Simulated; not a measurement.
# Simulated STM of Co monolayer on Mo(110), started ferromagnetic, part 2 of 4

What would an STM show on Co monolayer on Mo(110), started ferromagnetic at several biases?

Plane-wave DFT, PBE, built-in PAW (the session's first sound run).

So far, work function, upper face (eV): step 2 (relaxation) 4.30.

## Step 3: Band densities for the images

This step: plane-wave DFT, PBE, built-in PAW; Tersoff-Hamann images.

In the Tersoff-Hamann model the current follows the density of the states between the Fermi level and the bias, at the tip's place. That density is a faint tail, so the mesh is dense, empty bands are added and converged tightly, and narrow windows give the spectrum.

input.yaml reads:

```yaml
crystal:
  lattice:
    - [4.4547727215, 0.0, 0.0]
    - [0.0, 3.15, 0.0]
    - [0.0, 0.0, 25.66655784]
  atoms:
    - { symbol: Mo, position: [0.0, 0.0, 0.3311702353] }
    - { symbol: Mo, position: [0.5, 0.5, 0.3311702353] }
    - { symbol: Mo, position: [0.0, 0.5, 0.4179518901] }
    - { symbol: Mo, position: [0.5, 0.0, 0.4179518901] }
    - { symbol: Mo, position: [0.0, 0.0, 0.5052897962] }
    - { symbol: Mo, position: [0.5, 0.5, 0.5052897962] }
    - { symbol: Mo, position: [0.0, 0.5, 0.5927360429] }
    - { symbol: Mo, position: [0.5, 0.0, 0.5927360429] }
    - { symbol: Co, position: [0.0, 0.0, 0.6664816784], spin: 3.0 }
    - { symbol: Co, position: [0.5, 0.5, 0.6664816784], spin: 3.0 }
magnetization:
  spin_polarized: true
kpoints:
  mp_grid: { grid: [14, 20, 1] }
hamiltonian:
  xc: pbe
scf:
  occupations: { method: fermi_dirac, width: 0.05 }
  convergence: { dr2_threshold: 1.0e-09 }
  n_extra_bands: 22
efield:
  axis: 3
  dipole_correction: true
  ramp_position: 0.97
  ramp_width: 0.06
output:
  band_densities:
    - { e_range: [-0.2, 0] }
    - { e_range: [-0.7, 0] }
    - { e_range: [-1.5, 0] }
    - { e_range: [0, 0.2] }
    - { e_range: [0, 0.7] }
    - { e_range: [0, 1.5] }
    - { e_range: [-2.0, -1.8] }
    - { e_range: [-1.8, -1.6] }
    - { e_range: [-1.6, -1.4] }
    - { e_range: [-1.4, -1.2] }
    - { e_range: [-1.2, -1.0] }
    - { e_range: [-1.0, -0.8] }
    - { e_range: [-0.8, -0.6] }
    - { e_range: [-0.6, -0.4] }
    - { e_range: [-0.4, -0.2] }
    - { e_range: [0.2, 0.4] }
    - { e_range: [0.4, 0.6] }
    - { e_range: [0.6, 0.8] }
    - { e_range: [0.8, 1.0] }
    - { e_range: [1.0, 1.2] }
    - { e_range: [1.2, 1.4] }
    - { e_range: [1.4, 1.6] }
    - { e_range: [1.6, 1.8] }
    - { e_range: [1.8, 2.0] }
  band_residual_tolerance: 0.0001
  dos: { projected: true, e_range: [-5, 4] }
  write_potential: true
  write_density: true
  volumetric_format: npy
```

Command:

```sh
$ dft run input.yaml --threads 4 --pin off --max-ram 6144MiB --backend cpu --events-out ev --progress --plain --runs-dir out
```

Numbers of over 12 decimals in the logs are rounded to 6 here.

What it wrote:

```text
[...]
Crystal: 10 atoms, lattice volume = 360.167 Å³
Basis set: ecut = 420 eV, 7057 PW (Γ)
Bands: 95, of which v1, the nominal top of the filled ones, is band 73 counted from 1 (72 counted from 0)
Symmetry: 8 space group operations
k-points: 88 of 280
[...]
Starting moments: Σ|m| = 6 μB on 2 of 10 sites
[...]
SCF iter   1: F=—  HF=-49900.168610 eV  |F-HF|=—  |Δ(HF+E_count)|=         —  Δρ=4.57e-2 (↑4.08e-2 ↓4.57e-2)  dr2=5.58e1  dr2_m=2.65e0  M=3.936 μB ∫|m|=4.281 μB  β_m=0.87  ethr=3.10e-3  p=-0.000 e·Å  D=-1.08e-6 V/Å  ΔV_dip=0.00 eV  dr2_dipole=1.35e1  V_vac-E_F(+/−)=6.37/6.37 eV  ⟨swp⟩=8.3  Hψ=73925  notcnv=0  defer=109
[...]
SCF iter  16: F=-49895.383486 eV  HF=-49895.383486 eV  |F-HF|=8.66e-10  |Δ(HF+E_count)|=   6.73e-9  Δρ=2.09e-7 (↑1.03e-7 ↓2.09e-7)  dr2=3.43e-10  dr2_m=2.46e-11  M=2.708 μB ∫|m|=3.326 μB  ethr=1.00e-12  p=0.025 e·Å  D=1.24e-2 V/Å  ΔV_dip=-0.32 eV  dr2_dipole=5.71e-11  V_vac-E_F(+/−)=4.29/4.61 eV  ⟨swp⟩=12.6  Hψ=71140  notcnv=0
SCF 1 converged in 16 iterations: F = -49895.383486 eV  dr2 = 3.43e-10
[...]
NSCF: frozen V_eff on 57 k-points
efield: sawtooth ramp at fractional position 0.9700 (kept from the solve that this one continues, or follows in the run), width 0.0600; the density the first Hamiltonian is built on has a dipole p = 0.025 e·Å; the dipole correction subtracts the counter field D = 1.24e-2 V/Å, which shifts the + side's vacuum level by -0.32 eV against the − side's; the planar-averaged density in the ramp window peaks in size at 5.3e-6 e/Å³
SCF converged after 16 iterations
Magnetization: 2.7079 μB (74.3539 up, 71.6461 down)
Absolute magnetization: 3.3355 μB (∫|ρ↑−ρ↓|, with the PAW one-centre terms)
[...]
Per-site moments (μB) at R_I (Å): [(0.00104795, 1.125292), (0.00104795, 1.125292), (-0.00184848, 1.125292), (-0.00184848, 1.125292), (-0.021858, 1.125292), (-0.021858, 1.125292), (-0.011009, 1.015731), (-0.011009, 1.015731), (1.431577, 1.015731), (1.431577, 1.015731)]
Free energy (F): -49895.383486 eV
[...]
Internal energy: -49895.294476 eV  (E = F + TS)
E sigma→0 (E₀):  -49895.338981 eV
Entropy (-TS):   -0.089010 eV (-8.901 meV/atom)
Fermi energy:    5.903708 eV
Dipole field:    D = 0.012391 V/Å  (p = 0.024664 e·Å, saw-weighted, corrected)
Work function:   Φ+ = 4.2869 eV   Φ− = 4.6049 eV
[...]
--- Band table (eV; the first three rows and the last of 176) ---
  k-point 0 ↑: bands = [... 69 lower, 5.0980, 5.2006, 5.2325, 6.0809, 6.4493, 6.4972, 6.5883, 6.8424, ... 18 higher]
  k-point 1 ↑: bands = [... 69 lower, 5.0571, 5.1234, 5.3132, 6.1127, 6.3356, 6.3499, 6.6734, 6.9431, ... 18 higher]
  k-point 2 ↑: bands = [... 69 lower, 4.9532, 5.0193, 5.4193, 6.0323, 6.1856, 6.2108, 6.6237, 7.1285, ... 18 higher]
  k-point 87 ↓: bands = [... 69 lower, 6.2029, 6.2095, 6.2095, 7.2304, 7.2304, 7.4237, 7.4237, 7.5426, ... 18 higher]
--- Band densities, each state counted as filled ---
  window                                       electrons  max residual (eV)  cut levels
  e_range: [-0.2, 0]                 0.835714 + 1.421429             3.8e-6           0
  e_range: [-0.7, 0]                 2.653571 + 4.103571             3.8e-6           0
  e_range: [-1.5, 0]                 8.189286 + 9.792857             3.8e-6           0
  e_range: [0, 0.2]                  0.939286 + 1.185714             7.0e-6           0
  e_range: [0, 0.7]                  3.371429 + 4.571429             5.0e-5           0
  e_range: [0, 1.5]                 8.150000 + 10.275000             5.0e-5           0
  e_range: [-2, -1.8]                1.714286 + 1.435714             2.2e-6           0
  e_range: [-1.8, -1.6]              1.900000 + 1.203571             2.2e-6           0
  e_range: [-1.6, -1.4]              1.814286 + 1.182143             2.2e-6           0
  e_range: [-1.4, -1.2]              1.500000 + 1.657143             1.9e-6           0
  e_range: [-1.2, -1]                1.657143 + 1.696429             2.1e-6           0
  e_range: [-1, -0.8]                1.121429 + 1.321429             2.6e-6           0
  e_range: [-0.8, -0.6]              0.807143 + 1.114286             2.9e-6           0
  e_range: [-0.6, -0.4]              0.707143 + 0.939286             2.9e-6           0
  e_range: [-0.4, -0.2]              0.685714 + 1.150000             3.0e-6           0
  e_range: [0.2, 0.4]                0.914286 + 1.450000             1.0e-5           0
  e_range: [0.4, 0.6]                1.042857 + 1.225000             5.0e-5           0
  e_range: [0.6, 0.8]                0.967857 + 1.335714             4.9e-5           0
  e_range: [0.8, 1]                  1.189286 + 1.367857             4.9e-5           0
  e_range: [1, 1.2]                  1.192857 + 1.525000             4.8e-5           0
  e_range: [1.2, 1.4]                1.246429 + 1.582143             4.3e-5           0
  e_range: [1.4, 1.6]                1.300000 + 1.325000             4.9e-5           0
  e_range: [1.6, 1.8]                1.489286 + 1.589286             4.4e-5           0
  e_range: [1.8, 2]                  1.432143 + 1.514286             4.8e-5           0
```

Elapsed: 6.9 min, on 4 threads of Arm Neoverse V2, shared host; peak memory 5.5 GiB; 27 min of CPU time.

The column dr2 measures how far the density is from self-consistency, as an energy; F and HF (Harris–Foulkes) agree once it is small.

Numbers from this step:

- energy at zero smearing: -49895.3390 eV
- total moment: 2.708 μB
- work function, upper face: 4.287 eV
- work function, lower face: 4.605 eV
- dipole along the normal: 0.02466 e·Å
- decay constant at -0.2 V: 1.154 Å⁻¹
- decay constant at -0.7 V: 1.160 Å⁻¹
- decay constant at -1.5 V: 1.200 Å⁻¹
- decay constant at +0.2 V: 1.126 Å⁻¹
- decay constant at +0.7 V: 1.018 Å⁻¹
- decay constant at +1.5 V: 0.9523 Å⁻¹
- step between the vacuum levels: -0.3180 eV

Tip height over the top atom over a1 and a2. Constant current at the density 9.947e-05 e/Å^3, sample bias +0.2 V.

Ten even steps from '_' (2.982 Å) to '@' (3.026 Å):
```
@@@@@@%%##++==--::..______________________..::--==++##%%@@@@
@@@@%%##**++==--::....__________________....::--==++**##%%@@
%%%%%%##**++==--::..........................::--==++**##%%%%
######**++==--::::::::::::::::::::::::::::::::::--==++**####
******++====--::::::::::----======----::::::::::--====++****
++++++==----::::::::----==++++++++++==----::::::::----==++++
====----::::::::::--====++**********++====--::::::::::----==
::::::::::::::::::--==++**##########**++==--::::::::::::::::
..............::--==++**##%%%%%%%%%%##**++==--::............
__________....::--==++**##%%@@@@@@%%##**++==--::....________
____________..::--==++##%%@@@@@@@@@@%%##++==--::..__________
____________..::--==**##%%@@@@@@@@@@%%##**==--::..__________
____________..::--==++##%%@@@@@@@@@@%%##++==--::..__________
__________....::--==++**##%%@@@@@@%%##**++==--::....________
..............::--==++**##%%%%%%%%%%##**++==--::............
::::::::::::::::::--==++**##########**++==--::::::::::::::::
====----::::::::::--====++**********++====--::::::::::----==
++++++==----::::::::----==++++++++++==----::::::::----==++++
******++====--::::::::::----======----::::::::::--====++****
######**++==--::::::::::::::::::::::::::::::::::--==++**####
%%%%%%##**++==--::..........................::--==++**##%%%%
@@@@%%##**++==--::....__________________....::--==++**##%%@@
@@@@@@%%##++==--::..______________________..::--==++##%%@@@@
@@@@@@%%##**==--::..______________________..::--==**##%%@@@@
```
Columns: a1 from 0 to 0.967; rows upwards: a2 from 0 to 0.958.

Tip height over the top atom over a1 and a2. Constant current at the density 1.463e-03 e/Å^3, sample bias +1.5 V.

Values in Å, 12 rows by 16 columns, each cell a mean:
```
3.029 3.025 3.016 3.004 2.993 2.984 2.979 2.976 2.976 2.977 2.981 2.988 2.998 3.010 3.020 3.027
3.021 3.017 3.010 3.002 2.994 2.989 2.987 2.986 2.986 2.986 2.987 2.991 2.997 3.006 3.014 3.020
3.008 3.006 3.002 2.997 2.995 2.996 2.997 3.000 3.000 2.999 2.997 2.995 2.996 2.999 3.004 3.007
2.993 2.992 2.992 2.993 2.997 3.003 3.009 3.014 3.015 3.012 3.006 3.000 2.994 2.992 2.992 2.993
2.980 2.981 2.984 2.989 2.998 3.008 3.018 3.024 3.026 3.022 3.013 3.003 2.993 2.986 2.982 2.980
2.974 2.975 2.980 2.988 2.999 3.011 3.022 3.029 3.030 3.026 3.017 3.005 2.993 2.984 2.977 2.975
2.976 2.977 2.981 2.988 2.998 3.010 3.020 3.027 3.029 3.025 3.016 3.004 2.993 2.984 2.979 2.977
2.986 2.986 2.987 2.991 2.997 3.006 3.014 3.020 3.021 3.017 3.010 3.002 2.994 2.989 2.987 2.986
3.000 2.999 2.997 2.995 2.996 2.999 3.004 3.007 3.008 3.006 3.002 2.997 2.995 2.996 2.998 3.000
3.015 3.012 3.006 3.000 2.994 2.992 2.992 2.992 2.993 2.992 2.992 2.993 2.997 3.003 3.009 3.014
3.026 3.022 3.013 3.003 2.993 2.986 2.982 2.980 2.980 2.981 2.984 2.989 2.998 3.008 3.018 3.024
3.030 3.026 3.017 3.005 2.993 2.984 2.977 2.975 2.974 2.975 2.980 2.988 2.999 3.011 3.022 3.029
```
Columns: a1 from 0 to 0.967; rows upwards: a2 from 0 to 0.958.

Tip height over the top atom over a1 and a2. Constant current at the density 7.060e-05 e/Å^3, sample bias -0.2 V.

Ten even steps from '_' (2.965 Å) to '@' (3.018 Å):
```
@@@@@@@@@@@@@@%%##**==--::..______..::--==**##%%@@@@@@@@@@@@
@@@@@@@@@@@@@@%%##**++--::..______..::--++**##%%@@@@@@@@@@@@
%%%%%%%%@@@@%%%%##**++==--::......::--==++**##%%%%@@@@%%%%%%
######%%%%%%%%%%##****++==--::::::--==++****##%%%%%%%%%%####
******######%%%%####**++++==------==++++**####%%%%######****
++++++****############****++++++++++****############****++++
----==++++**####%%%%######**********######%%%%####**++++==--
::::--==++****##%%%%%%%%%%##########%%%%%%%%%%##****++==--::
....::--==++**##%%%%@@@@%%%%%%%%%%%%%%@@@@%%%%##**++==--::..
____..::--++**##%%@@@@@@@@@@@@@@@@@@@@@@@@@@%%##**++--::..__
____..::--==**##%%@@@@@@@@@@@@@@@@@@@@@@@@@@%%##**==--::..__
______..--==**##%%@@@@@@@@@@@@@@@@@@@@@@@@@@%%##**==--..____
____..::--==**##%%@@@@@@@@@@@@@@@@@@@@@@@@@@%%##**==--::..__
____..::--++**##%%@@@@@@@@@@@@@@@@@@@@@@@@@@%%##**++--::..__
....::--==++**##%%%%@@@@%%%%%%%%%%%%%%@@@@%%%%##**++==--::..
::::--==++****##%%%%%%%%%%##########%%%%%%%%%%##****++==--::
----==++++**####%%%%######**********######%%%%####**++++==--
++++++****############****++++++++++****############****++++
******######%%%%####**++++==------==++++**####%%%%######****
######%%%%%%%%%%##****++==--::::::--==++****##%%%%%%%%%%####
%%%%%%%%@@@@%%%%##**++==--::......::--==++**##%%%%@@@@%%%%%%
@@@@@@@@@@@@@@%%##**++--::..______..::--++**##%%@@@@@@@@@@@@
@@@@@@@@@@@@@@%%##**==--::..______..::--==**##%%@@@@@@@@@@@@
@@@@@@@@@@@@@@%%##**==--..__________..--==**##%%@@@@@@@@@@@@
```
Columns: a1 from 0 to 0.967; rows upwards: a2 from 0 to 0.958.

Tip height over the top atom over a1 and a2. Constant current at the density 4.569e-04 e/Å^3, sample bias -1.5 V, tip polarisation 0.4 along the up spin.

Ten even steps from '_' (2.987 Å) to '@' (3.010 Å):
```
@@@@@@@@@@%%##**++==--::..__________..::--==++**##%%@@@@@@@@
@@@@@@@@%%%%##**++==--::....______....::--==++**##%%%%@@@@@@
%%%%%%%%%%####**++==----::::......::::----==++**####%%%%%%%%
############****++++==------::::::------==++++****##########
******************++++======------======++++****************
++++++++++************++++++++++++++++++************++++++++
----======++++**********************************++++======--
::::------==++++****######################****++++==------::
....::::----==++**####%%%%%%%%%%%%%%%%%%####**++==----::::..
____....::--==++**##%%%%@@@@@@@@@@@@@@%%%%##**++==--::....__
______..::--==++**##%%@@@@@@@@@@@@@@@@@@%%##**++==--::..____
______..::--==++**##%%@@@@@@@@@@@@@@@@@@%%##**++==--::..____
______..::--==++**##%%@@@@@@@@@@@@@@@@@@%%##**++==--::..____
____....::--==++**##%%%%@@@@@@@@@@@@@@%%%%##**++==--::....__
....::::----==++**####%%%%%%%%%%%%%%%%%%####**++==----::::..
::::------==++++****######################****++++==------::
----======++++**********************************++++======--
++++++++++************++++++++++++++++++************++++++++
******************++++======------======++++****************
############****++++==------::::::------==++++****##########
%%%%%%%%%%####**++==----::::......::::----==++**####%%%%%%%%
@@@@@@@@%%%%##**++==--::....______....::--==++**##%%%%@@@@@@
@@@@@@@@@@%%##**++==--::..__________..::--==++**##%%@@@@@@@@
@@@@@@@@@@%%##**++==--::..__________..::--==++**##%%@@@@@@@@
```
Columns: a1 from 0 to 0.967; rows upwards: a2 from 0 to 0.958.

(Part 2 of 4 ends here.)

[Logs are printed without paths, hosts, clocks, repeated set-up lines and the standing remarks that a program may print on its own settings, such as how far it seeks lower states.]

[Hosts, paths, dates, database ids (printed as entryN), source tags and the programs' standing remarks are cut or masked in the printed files.]
